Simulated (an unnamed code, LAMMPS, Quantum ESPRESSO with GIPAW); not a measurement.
# Melt-quench, DFT and GIPAW on a model borosilicate glass, part 2 of 3

LAMMPS, the unnamed code and Quantum ESPRESSO with GIPAW; PBE.

So far: Melt and quench; DFT relaxation.

## Step 3: Field gradients

Quadrupolar couplings follow from the ground-state density, with its shape near the nuclei restored by PAW, so they come from a single point.

This step: DFT, PBE, plane waves, default PAW files, scalar-relativistic, field gradients, on the relaxed atoms.

input.yaml

```yaml
crystal:
  lattice:
    - [7.04918388, 0.0, 0.0]
    - [0.0, 7.04918388, 0.0]
    - [0.0, 0.0, 7.04918388]
  atoms:
    - { symbol: Si, position: [0.07230755, 0.19685034, 0.61456034] }
    - { symbol: Si, position: [0.7244496, 0.75414271, 0.70564274] }
[... 20 atom lines left out ...]
    - { symbol: O, position: [0.40015451, 0.57468754, 0.40215394] }
    - { symbol: O, position: [0.61204634, 0.38043593, 0.16873336] }
    - { symbol: O, position: [0.50550912, 0.73719183, 0.07626058] }
    - { symbol: O, position: [0.98969846, 0.18719036, 0.82393411] }
    - { symbol: O, position: [0.07816398, 0.88570745, 0.27111776] }
    - { symbol: O, position: [0.92492455, 0.15091893, 0.43939047] }
  symmetry: { detect: false }
kpoints:
  mp_grid: { grid: [2, 2, 2] }
scf:
  occupations: { method: fixed }
hamiltonian:
  xc: pbe
  pseudopotentials: { kind: paw, frozen_core: stored }
output:
  forces: true
  stress: true
  efg: { quadrupole_moments_barn: { B: 0.04059, Na: 0.104, O: -0.02558 } }
```

The run is started by

```sh
dft run input.yaml --threads 2 --pin off --max-ram 5120MiB --backend cpu --events-out ev --progress --plain --runs-dir out
```

The log of the run:

```text
[... set-up, SCF cycles and energies left out ...]
--- PAW observables at the nuclei: V_zz in 10²¹ V/m², potentials from the cell's mean, atoms counted from 1 ---
  atom   1  Si V_zz =    -4.988811   η = 0.6388   by run symmetry: not_imposed
            electrostatic potential = -1354.197542 V   contact ρ = none
  atom   2  Si V_zz =    -3.862013   η = 0.8103   by run symmetry: not_imposed
            electrostatic potential = -1354.531012 V   contact ρ = none
  atom   3  Si V_zz =    -5.178731   η = 0.4092   by run symmetry: not_imposed
            electrostatic potential = -1355.137657 V   contact ρ = none
  atom   4  B  V_zz =    +2.624148   η = 0.0538   by run symmetry: not_imposed   C_q = +2.5755 MHz
            electrostatic potential = -318.452634 V   contact ρ = none
  atom   5  B  V_zz =    +2.610295   η = 0.2633   by run symmetry: not_imposed   C_q = +2.5619 MHz
            electrostatic potential = -319.270509 V   contact ρ = none
  atom   6  B  V_zz =    +2.301044   η = 0.2234   by run symmetry: not_imposed   C_q = +2.2584 MHz
            electrostatic potential = -318.611853 V   contact ρ = none
  atom   7  B  V_zz =    -1.801515   η = 0.1635   by run symmetry: not_imposed   C_q = -1.7681 MHz
            electrostatic potential = -319.553985 V   contact ρ = none
  atom   8  Na V_zz =    +2.376293   η = 0.9992   by run symmetry: not_imposed   C_q = +5.9757 MHz
            electrostatic potential = -976.894916 V   contact ρ = none
  atom   9  Na V_zz =    -1.256751   η = 0.1577   by run symmetry: not_imposed   C_q = -3.1604 MHz
            electrostatic potential = -976.473448 V   contact ρ = none
  atom  10  Na V_zz =    +1.794903   η = 0.9682   by run symmetry: not_imposed   C_q = +4.5137 MHz
            electrostatic potential = -976.651956 V   contact ρ = none
  atom  11  Na V_zz =    +1.274150   η = 0.6721   by run symmetry: not_imposed   C_q = +3.2041 MHz
            electrostatic potential = -976.512036 V   contact ρ = none
  atom  12  Na V_zz =    +1.278716   η = 0.6784   by run symmetry: not_imposed   C_q = +3.2156 MHz
            electrostatic potential = -976.443432 V   contact ρ = none
  atom  13  Na V_zz =    -2.295604   η = 0.7111   by run symmetry: not_imposed   C_q = -5.7728 MHz
            electrostatic potential = -976.687422 V   contact ρ = none
  atom  14  O  V_zz =    +9.446832   η = 0.9722   by run symmetry: not_imposed   C_q = -5.8431 MHz
            electrostatic potential = -618.752165 V   contact ρ = none
  atom  15  O  V_zz =   +10.975666   η = 0.0455   by run symmetry: not_imposed   C_q = -6.7887 MHz
            electrostatic potential = -619.089056 V   contact ρ = none
  atom  16  O  V_zz =    +9.812471   η = 0.5246   by run symmetry: not_imposed   C_q = -6.0692 MHz
            electrostatic potential = -617.611795 V   contact ρ = none
  atom  17  O  V_zz =   +10.504399   η = 0.7064   by run symmetry: not_imposed   C_q = -6.4972 MHz
            electrostatic potential = -617.547288 V   contact ρ = none
  atom  18  O  V_zz =    +8.978600   η = 0.7110   by run symmetry: not_imposed   C_q = -5.5535 MHz
            electrostatic potential = -618.047635 V   contact ρ = none
  atom  19  O  V_zz =    +4.953536   η = 0.3474   by run symmetry: not_imposed   C_q = -3.0639 MHz
            electrostatic potential = -619.982781 V   contact ρ = none
  atom  20  O  V_zz =    +8.335580   η = 0.3535   by run symmetry: not_imposed   C_q = -5.1557 MHz
            electrostatic potential = -617.624883 V   contact ρ = none
  atom  21  O  V_zz =    +5.411083   η = 0.4031   by run symmetry: not_imposed   C_q = -3.3469 MHz
            electrostatic potential = -619.985108 V   contact ρ = none
  atom  22  O  V_zz =   +11.144933   η = 0.5188   by run symmetry: not_imposed   C_q = -6.8934 MHz
            electrostatic potential = -617.750510 V   contact ρ = none
  atom  23  O  V_zz =    +9.798229   η = 0.5021   by run symmetry: not_imposed   C_q = -6.0604 MHz
            electrostatic potential = -618.425688 V   contact ρ = none
  atom  24  O  V_zz =    +4.425429   η = 0.4027   by run symmetry: not_imposed   C_q = -2.7372 MHz
            electrostatic potential = -619.824306 V   contact ρ = none
  atom  25  O  V_zz =    -9.681418   η = 0.9847   by run symmetry: not_imposed   C_q = +5.9882 MHz
            electrostatic potential = -618.443015 V   contact ρ = none
  atom  26  O  V_zz =    +5.336771   η = 0.3724   by run symmetry: not_imposed   C_q = -3.3009 MHz
            electrostatic potential = -619.791370 V   contact ρ = none
  atom  27  O  V_zz =    +5.701453   η = 0.4806   by run symmetry: not_imposed   C_q = -3.5265 MHz
            electrostatic potential = -621.056951 V   contact ρ = none
  atom  28  O  V_zz =    +7.574149   η = 0.8273   by run symmetry: not_imposed   C_q = -4.6848 MHz
            electrostatic potential = -618.747757 V   contact ρ = none
```

Elapsed: 12 s, on 2 threads of Intel Xeon at 2.30GHz, shared host; peak memory 0.83 GiB.

The largest coupling is 6.9 MHz, on O22 (bridging B-O-Si).

## Step 4: Ground state in pw.x

gipaw.x reads the ground state of pw.x, so the SCF is repeated there with files that carry the core reconstruction and a tight threshold. One k-point at (¼, ¼, ¼) stands for the zone, which converges faster than Γ at the same cost.

A patched development version of Quantum ESPRESSO. The PAW files were made with ld1.x from the pslibrary 1.0.0 recipes, with GIPAW reconstruction switched on.

scf.in

```
&control
  calculation = 'scf'
  prefix = 'x'
  outdir = './tmp/'
  pseudo_dir = './'
/
&system
  ibrav = 0
  nat = 28
  ntyp = 4
  ecutwfc = 70
  ecutrho = 420
  nbnd = 84
  nosym = .true.
/
&electrons
  conv_thr = 1.0d-09
  mixing_beta = 0.7
  electron_maxstep = 100
/
ATOMIC_SPECIES
  Si 28.085 Si.pbe-n-kjpaw_psl.1.0.0-gipaw.UPF
  B 10.810 B.pbe-n-kjpaw_psl.1.0.0-gipaw.UPF
  Na 22.990 Na.pbe-spn-kjpaw_psl.1.0.0-gipaw.UPF
  O 15.999 O.pbe-n-kjpaw_psl.1.0.0-gipaw.UPF
CELL_PARAMETERS angstrom
  7.04918388 -0.00000000 -0.00000000
  -0.00000000 7.04918388 0.00000000
  -0.00000000 0.00000000 7.04918388
ATOMIC_POSITIONS crystal
  Si 0.07230755 0.19685034 0.61456034
  Si 0.72444960 0.75414271 0.70564274
  Si 0.43556083 0.52618280 0.17073144
  B 0.35386647 0.89897643 0.63782115
  B 0.68479192 0.82232260 0.08823348
  B 0.26664881 0.57330206 0.53884241
  B 0.92015219 0.93014932 0.36855051
  Na 0.08586973 0.18789128 0.13597078
  Na 0.83967795 0.51146685 0.38978763
  Na 0.99580070 0.50374587 0.86951739
  Na 0.66321368 0.25531219 0.87059957
  Na 0.58096621 0.15699077 0.40318983
  Na 0.18249693 0.80372219 1.00124149
  O 0.73109370 0.91805317 0.24849966
  O 0.87753564 0.81810286 0.54539566
  O 0.27534694 0.07263972 0.59563236
  O 0.25476811 0.72980109 0.66211793
  O 0.80372422 0.80903017 0.92828146
  O 0.23763963 0.47269297 0.07338301
  O 0.54416911 0.90973224 0.67707487
  O 0.69947050 0.53006011 0.69817027
  O 0.14098762 0.42484822 0.57036978
  O 0.40015451 0.57468754 0.40215394
  O 0.61204634 0.38043593 0.16873336
  O 0.50550912 0.73719183 0.07626058
  O 0.98969846 0.18719036 0.82393411
  O 0.07816398 0.88570745 0.27111776
  O 0.92492455 0.15091893 0.43939047
K_POINTS crystal
  1
  0.25 0.25 0.25 1
```

The run is started by

```sh
mpirun -np 4 pw.x -in scf.in > scf.out
```

The log of the run:

```text
WARNING: with nosym the typed k points are used as they stand, and they do not fill a uniform mesh. If they are an irreducible set, use K_POINTS automatic, or type the whole mesh

     bravais-lattice index     =            0
     lattice parameter (alat)  =      13.3210  a.u.
     unit-cell volume          =    2363.8130 (a.u.)^3
     number of atoms/cell      =           28
     number of atomic types    =            4
     number of electrons       =       168.00
     number of Kohn-Sham states=           84
     kinetic-energy cutoff     =      70.0000  Ry
     charge density cutoff     =     420.0000  Ry
     scf convergence threshold =      1.0E-09
     mixing beta               =       0.7000
     number of iterations used =            8  plain     mixing
     Exchange-correlation= SLA-PW-PBX-PBC
                           (   1   4   3   4   0   0   0)
[...]
Si                4.00    28.08500     Si( 1.00)
     B                 3.00    10.81000     B ( 1.00)
     Na                9.00    22.99000     Na( 1.00)
     O                 6.00    15.99900     O ( 1.00)

     No symmetry found
[...]
number of k points=     1
[...]
Dense  grid:   343539 G-vectors     FFT dimensions: (  90,  90,  90)

     Smooth grid:   187007 G-vectors     FFT dimensions: (  72,  72,  72)

     Check: negative core charge=   -0.000001

     Initial potential from superposition of free atoms

     starting charge     167.9594, renormalised to     168.0000
     Starting wfcs are  118 randomized atomic wfcs

     Self-consistent Calculation

     iteration #  1     ecut=    70.00 Ry     beta= 0.70
     Davidson diagonalization with overlap
     ethr =  1.00E-02,  avg # of iterations =  2.0

     negative rho (up, down):  2.183E-05 0.000E+00

     total energy              =   -1464.73433611 Ry
     estimated scf accuracy    <       7.08856145 Ry

     iteration #  2     ecut=    70.00 Ry     beta= 0.70
     Davidson diagonalization with overlap
     ethr =  4.22E-03,  avg # of iterations =  6.0

     negative rho (up, down):  1.192E-04 0.000E+00

     total energy              =   -1467.99151848 Ry
     estimated scf accuracy    <       5.48627771 Ry

     iteration #  3     ecut=    70.00 Ry     beta= 0.70
     Davidson diagonalization with overlap
     ethr =  3.27E-03,  avg # of iterations =  2.0

     negative rho (up, down):  1.245E-04 0.000E+00

     total energy              =   -1467.58369495 Ry
     estimated scf accuracy    <       1.32842616 Ry

     iteration #  4     ecut=    70.00 Ry     beta= 0.70
     Davidson diagonalization with overlap
     ethr =  7.91E-04,  avg # of iterations =  6.0

     negative rho (up, down):  1.302E-04 0.000E+00

     total energy              =   -1469.19993232 Ry
     estimated scf accuracy    <       1.59630093 Ry

     iteration #  5     ecut=    70.00 Ry     beta= 0.70
     Davidson diagonalization with overlap
     ethr =  7.91E-04,  avg # of iterations =  1.0

     negative rho (up, down):  1.055E-04 0.000E+00

     total energy              =   -1468.29467988 Ry
     estimated scf accuracy    <       1.16853603 Ry

     iteration #  6     ecut=    70.00 Ry     beta= 0.70
     Davidson diagonalization with overlap
     ethr =  6.96E-04,  avg # of iterations =  8.0

     negative rho (up, down):  1.278E-04 0.000E+00

     total energy              =   -1469.03582891 Ry
     estimated scf accuracy    <       2.29005286 Ry

[...]
total energy              =   -1468.94706366 Ry
[...]
iteration # 29     ecut=    70.00 Ry     beta= 0.70
     Davidson diagonalization with overlap
     ethr =  3.32E-12,  avg # of iterations = 13.0

     negative rho (up, down):  1.648E-04 0.000E+00

     total energy              =   -1468.94706366 Ry
     estimated scf accuracy    <       0.00000002 Ry

     iteration # 30     ecut=    70.00 Ry     beta= 0.70
     Davidson diagonalization with overlap
     ethr =  3.32E-12,  avg # of iterations =  9.0

     negative rho (up, down):  1.648E-04 0.000E+00

     total energy              =   -1468.94706366 Ry
     estimated scf accuracy    <          3.3E-09 Ry

     iteration # 31     ecut=    70.00 Ry     beta= 0.70
     Davidson diagonalization with overlap
     ethr =  1.96E-12,  avg # of iterations =  5.0

     negative rho (up, down):  1.648E-04 0.000E+00

     End of self-consistent calculation
     [one-electron energies left out]

!    total energy              =   -1468.94706366 Ry
     total all-electron energy =     -6148.355932 Ry
     estimated scf accuracy    <          2.4E-10 Ry

     The total energy is the sum of the following terms:
     one-electron contribution =    -700.12212491 Ry
     hartree contribution      =     438.13422527 Ry
     xc contribution           =    -232.86397023 Ry
     ewald contribution        =    -611.93324243 Ry
     one-center paw contrib.   =    -362.16195137 Ry

     convergence has been achieved in  31 iterations
[...]
JOB DONE.
```

## Step 5: Magnetic response

Linear response to a magnetic field of long wavelength gives the induced current, and from it the shielding tensor of every atom at once.

nmr.in

```
&inputgipaw
  job = 'nmr'
  prefix = 'x'
  tmp_dir = './tmp/'
  restart_mode = 'from_scratch'
  verbosity = 'low'
  q_gipaw = 0.01
  spline_ps = .true.
  conv_threshold = 1.0d-12
  use_nmr_macroscopic_shape = .true.
  pawproj(1) = .true.
  pawproj(2) = .true.
  pawproj(3) = .true.
  pawproj(4) = .true.
/
```

The run is started by

```sh
mpirun -np 4 gipaw.x -in nmr.in > nmr.out
```

The log of the run:

```text
[banner, memory and clock lines left out]
[a note of our patched build left out]

     Parallelizing q-star over 1 images

     IMPORTANT: XC functional enforced from input :
     Exchange-correlation= PBE
                           (   1   4   3   4   0   0   0)
     Any further DFT definition will be discarded
     Please, verify this is what you really want

     Check: negative core charge=   -0.000001

     negative rho (up, down):  1.648E-04 0.000E+00
[...]
alpha_pv=    100.9903 eV

     spline_ps is .false., expect some extrapolation errors

     q-space interpolation up to    84.00 Rydberg

     GIPAW job: nmr
     NMR macroscopic correction: yes
             0.6667          0.0000          0.0000
             0.0000          0.6667          0.0000
             0.0000          0.0000          0.6667
[...]
Computing the magnetic susceptibility     isolve=0    ethr=  0.1000E-11
     Starting from scratch
     k-point #    1 of     1      pool #  1

     End of magnetic susceptibility calculation

     f-sum rule (1st term):
          -144.7097          0.2137          0.2033
             0.2172       -144.6844          0.1410
             0.2088          0.1543       -144.6506

     f-sum rule (2nd term):
            -4.8700          0.0084         -0.0034
             0.0077         -4.8722         -0.0024
            -0.0016         -0.0032         -4.8930

     f-sum rule (should be  -149.5741):
          -149.5797          0.2221          0.1999
             0.2250       -149.5566          0.1386
             0.2071          0.1511       -149.5437

[... susceptibilities left out ...]
     Contributions to the NMR chemical shifts: -------------------------------

     Macroscopic shape contribution in ppm:                    7.25
             7.1202         -0.0030          0.0507
             0.0218          7.2812          0.0994
             0.0206          0.0227          7.3382

     Core contribution in ppm:

     Atom  1  Si  pos: (  0.072308  0.196850  0.614560)  core sigma:         837.79
     Atom  2  Si  pos: (  0.724450  0.754143  0.705643)  core sigma:         837.79
     Atom  3  Si  pos: (  0.435561  0.526183  0.170731)  core sigma:         837.79
     Atom  4  B   pos: (  0.353866  0.898976  0.637821)  core sigma:         165.26
     Atom  5  B   pos: (  0.684792  0.822323  0.088233)  core sigma:         165.26
     Atom  6  B   pos: (  0.266649  0.573302  0.538842)  core sigma:         165.26
     Atom  7  B   pos: (  0.920152  0.930149  0.368551)  core sigma:         165.26
     Atom  8  Na  pos: (  0.085870  0.187891  0.135971)  core sigma:         377.27
     Atom  9  Na  pos: (  0.839678  0.511467  0.389788)  core sigma:         377.27
     Atom 10  Na  pos: (  0.995801  0.503746  0.869517)  core sigma:         377.27
     Atom 11  Na  pos: (  0.663214  0.255312  0.870600)  core sigma:         377.27
     Atom 12  Na  pos: (  0.580966  0.156991  0.403190)  core sigma:         377.27
     Atom 13  Na  pos: (  0.182497  0.803722  1.001241)  core sigma:         377.27
     Atom 14  O   pos: (  0.731094  0.918053  0.248500)  core sigma:         271.07
     Atom 15  O   pos: (  0.877536  0.818103  0.545396)  core sigma:         271.07
     Atom 16  O   pos: (  0.275347  0.072640  0.595632)  core sigma:         271.07
     Atom 17  O   pos: (  0.254768  0.729801  0.662118)  core sigma:         271.07
     Atom 18  O   pos: (  0.803724  0.809030  0.928281)  core sigma:         271.07
[...]
Atom 28  O   pos: (  0.924925  0.150919  0.439390)  core sigma:         271.07

     Bare contribution in ppm:

     Atom  1  Si  pos: (  0.072308  0.196850  0.614560)  bare sigma:         -26.60
[...]
Atom  2  Si  pos: (  0.724450  0.754143  0.705643)  bare sigma:         -27.01
[...]
Atom  3  Si  pos: (  0.435561  0.526183  0.170731)  bare sigma:         -26.50
[...]
Atom  4  B   pos: (  0.353866  0.898976  0.637821)  Total sigma:          78.74
[...]
B       4    anisotropy:      3.13    eta:    0.6589
[...]
Atom  5  B   pos: (  0.684792  0.822323  0.088233)  Total sigma:          77.47
[...]
B       5    anisotropy:     20.25    eta:    0.9897
[...]
Atom  6  B   pos: (  0.266649  0.573302  0.538842)  Total sigma:          84.25
[...]
B       6    anisotropy:     17.74    eta:    0.2985
[...]
Atom  7  B   pos: (  0.920152  0.930149  0.368551)  Total sigma:          91.53
[...]
B       7    anisotropy:     58.11    eta:    0.0742
[...]
Atom  8  Na  pos: (  0.085870  0.187891  0.135971)  Total sigma:         535.44
[...]
Na      8    anisotropy:     47.22    eta:    0.5687
[...]
Atom  9  Na  pos: (  0.839678  0.511467  0.389788)  Total sigma:         552.96
[...]
Na      9    anisotropy:     22.89    eta:    0.6215
[...]
Atom 10  Na  pos: (  0.995801  0.503746  0.869517)  Total sigma:         533.26
[...]
Na     10    anisotropy:     33.02    eta:    0.7946
[...]
Atom 11  Na  pos: (  0.663214  0.255312  0.870600)  Total sigma:         552.55
[...]
Na     11    anisotropy:     26.71    eta:    0.3285
[...]
Atom 12  Na  pos: (  0.580966  0.156991  0.403190)  Total sigma:         553.90
[...]
Na     12    anisotropy:     28.86    eta:    0.7094
[...]
Atom 13  Na  pos: (  0.182497  0.803722  1.001241)  Total sigma:         540.56
[...]
Na     13    anisotropy:     47.39    eta:    0.3136
[...]
Atom 14  O   pos: (  0.731094  0.918053  0.248500)  Total sigma:         144.02
[...]
O      14    anisotropy:    143.98    eta:    0.9278
[...]
Atom 15  O   pos: (  0.877536  0.818103  0.545396)  Total sigma:         174.72
[...]
O      15    anisotropy:     69.59    eta:    0.4382
[...]
Atom 16  O   pos: (  0.275347  0.072640  0.595632)  Total sigma:         171.15
[...]
O      16    anisotropy:   -127.27    eta:    0.1392
[...]
Atom 17  O   pos: (  0.254768  0.729801  0.662118)  Total sigma:         160.14
[...]
O      17    anisotropy:     96.22    eta:    0.6975
[...]
Atom 18  O   pos: (  0.803724  0.809030  0.928281)  Total sigma:         161.20
[...]
O      18    anisotropy:    -81.93    eta:    0.6905
[...]
Atom 19  O   pos: (  0.237640  0.472693  0.073383)  Total sigma:         239.71
[...]
O      19    anisotropy:     50.77    eta:    0.4892
[...]
Atom 20  O   pos: (  0.544169  0.909732  0.677075)  Total sigma:         152.61
[...]
O      20    anisotropy:   -111.57    eta:    0.3976
[...]
Atom 21  O   pos: (  0.699470  0.530060  0.698170)  Total sigma:         200.53
[...]
O      21    anisotropy:     49.53    eta:    0.6799
[...]
Atom 22  O   pos: (  0.140988  0.424848  0.570370)  Total sigma:         185.49
[...]
O      22    anisotropy:   -109.71    eta:    0.3123
[...]
Atom 23  O   pos: (  0.400155  0.574688  0.402154)  Total sigma:         156.44
[...]
O      23    anisotropy:   -117.23    eta:    0.2783
[...]
Atom 24  O   pos: (  0.612046  0.380436  0.168733)  Total sigma:         213.75
[...]
O      24    anisotropy:     87.00    eta:    0.6071
[...]
Atom 25  O   pos: (  0.505509  0.737192  0.076261)  Total sigma:         170.24
[...]
O      25    anisotropy:     96.25    eta:    0.9535
[...]
Atom 26  O   pos: (  0.989698  0.187190  0.823934)  Total sigma:         215.16
[...]
O      26    anisotropy:    -94.75    eta:    0.8212
[...]
Atom 27  O   pos: (  0.078164  0.885707  0.271118)  Total sigma:         199.35
[...]
O      27    anisotropy:    -70.36    eta:    0.3958
[...]
Atom 28  O   pos: (  0.924925  0.150919  0.439390)  Total sigma:         182.31
[...]
O      28    anisotropy:     34.23    eta:    0.9926
[...]
```

This build of gipaw.x prints that it isn't audited and that its numbers are no references by themselves.

The f-sum rule, a check on cutoff and mesh, is missed by at most 0.030 electrons on its diagonal, or 0.001 an atom. Its off-diagonal terms don't vanish on a single k-point.

[end of part 2 of 3]

[Banner, clock, file and message-heading lines were taken out of the pw.x and gipaw.x logs.]

[Logs are printed without paths, hosts, clocks, repeated set-up lines and the standing remarks that a program may print on its own settings, such as how far it seeks lower states.]

[Hosts, paths, dates, database ids (printed as entryN), source tags and the programs' standing remarks are cut or masked in the printed files.]

[Where a shifted k mesh is named, it is that of the shielding runs; field gradients and relaxations by the unnamed code can have run on the unshifted mesh.]

[This study's Quantum ESPRESSO runs used a patched development version (8.0dev).]
